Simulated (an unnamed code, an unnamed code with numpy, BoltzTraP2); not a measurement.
## LuAlAs2 (invented, CuAu-ordered zincblende type): hole mobility, acoustic against temperature, fitted and tested on a withheld row

System: LuAlAs2 (invented, CuAu-ordered zincblende type), 1 Al, 1 Lu and 2 As in the cell, space group P-4m2. Cell as run: a = 4.112, b = 4.112, c = 6.145 Å, angles 90.0, 90.0, 90.0°, 4 atoms. From the study “LuAlAs2 (invented, CuAu-ordered zincblende type): polar coupling, polarons and model mobilities”.

Method: DFT LDA, scalar-relativistic, plane waves, PAW (unnamed code). Settings shared by all rows: cutoff 420 eV. The relaxation-time mobilities include in-scattering, computed again from the inputs after a first pass without it. The continuum model cannot tell whether a carrier traps itself on a few atoms, as holes do in many halides and oxides. Two models stand side by side: the polaron model dresses the carrier and counts polar modes alone, while the relaxation-time model keeps the bare mass and adds acoustic and impurity scattering, so their mobilities need not agree. Hellwarth's formula also reads low where kT is well under the phonon energy, by about 3kT/2ħω. These are closed-form models on parabolic, isotropic bands, good for trends.

Models at n = N_ionised = 1e16 cm^-3; no intervalley or optical deformation scattering.

Results; the value marked ? is withheld:

| temperature (K) | hole mobility, acoustic (cm²/Vs) |
| --- | --- |
| 100 | 776.0 |
| 150 | 422.0 |
| 200 | 274.0 |
| 300 | 149.0 |
| 400 | 97.0 |
| 500 | 69.4 |
| 700 | ? |

**Question.** Fit the rows given and predict the hole mobility, acoustic at temperature = 700 K.

**Law.** Phonon-limited mobilities often follow a power of the temperature over a limited range, a straight line of ln μ against ln T. Only rows from 200 K up are used. In symbols, ln μ = c0 + c1 ln T, with hole mobility, acoustic in cm²/Vs.

**Fit.** Least squares on 4 rows: the means are 5.80205 for ln T and 4.8579 for ln μ; the sums about the means are Sxx = 0.469506 and Sxy = -0.703385. So c1 = Sxy/Sxx = -1.4981 and c0 = 4.8579 − c1 × 5.80205 = 13.55.

| temperature (K) | ln T | ln μ | computed | fit | computed − fit |
| --- | --- | --- | --- | --- | --- |
| 200 | 5.2983 | 5.6131 | 274.0 | 273.86 | 0.14 |
| 300 | 5.7038 | 5.0039 | 149.0 | 149.18 | -0.18 |
| 400 | 5.9915 | 4.5747 | 97.0 | 96.94 | 0.06 |
| 500 | 6.2146 | 4.2399 | 69.4 | 69.40 | 0.00 |

The exponent is c1 = -1.5, so μ goes as T^-1.5 over this range. This recovers the T^(−3/2) law that the deformation-potential formula has built in.

**Prediction.** At temperature = 700 K, ln T = 6.5511, the fit gives ln μ = 3.7358, so the law predicts 41.92 cm²/Vs. The computed value is 41.9 cm²/Vs, within one unit of its last digit of the prediction. The row lies beyond the fitted rows, so this is an extrapolation.

Measured cost of this study's runs, whether or not they are used above (LDA, LuAlAs2, 4 atoms), all on 2 threads of Arm Neoverse V2, shared host:

| program | run | k-mesh | cutoff | dense mesh | runs | wall time |
| --- | --- | --- | --- | --- | --- | --- |
| unnamed code | SCF | 4×4×4 | 420 eV | – | 1 | 3.6 s |
| unnamed code | cell relaxation | 4×4×4 | 420 eV | – | 1 | 26 s |
| unnamed code | cell relaxation | 8×8×6 | 420 eV | – | 2 | 52 to 60 s each |
| unnamed code | SCF, dense-mesh levels and bands, from a saved state | 8×8×6 | 420 eV | 14×14×10 | 1 | 44 s |
| unnamed code | SCF and states at listed k-points, from a saved state | 8×8×6 | 420 eV | – | 3 | 13 to 49 s each |
| BoltzTraP2 | BoltzTraP2 interpolation and integration | – | – | 14×14×10 | 1 | 4.7 s |
| unnamed code | relaxation of atoms and states at listed k-points | 6×6×4 | 420 eV | – | 6 | 18 to 40 s each |
| unnamed code | DFPT phonons | 8×8×6 | 420 eV | – | 1 | 7.5 min |

[Hosts, paths, dates, database ids (printed as entryN), source tags and the programs' standing remarks are cut or masked in the printed files.]
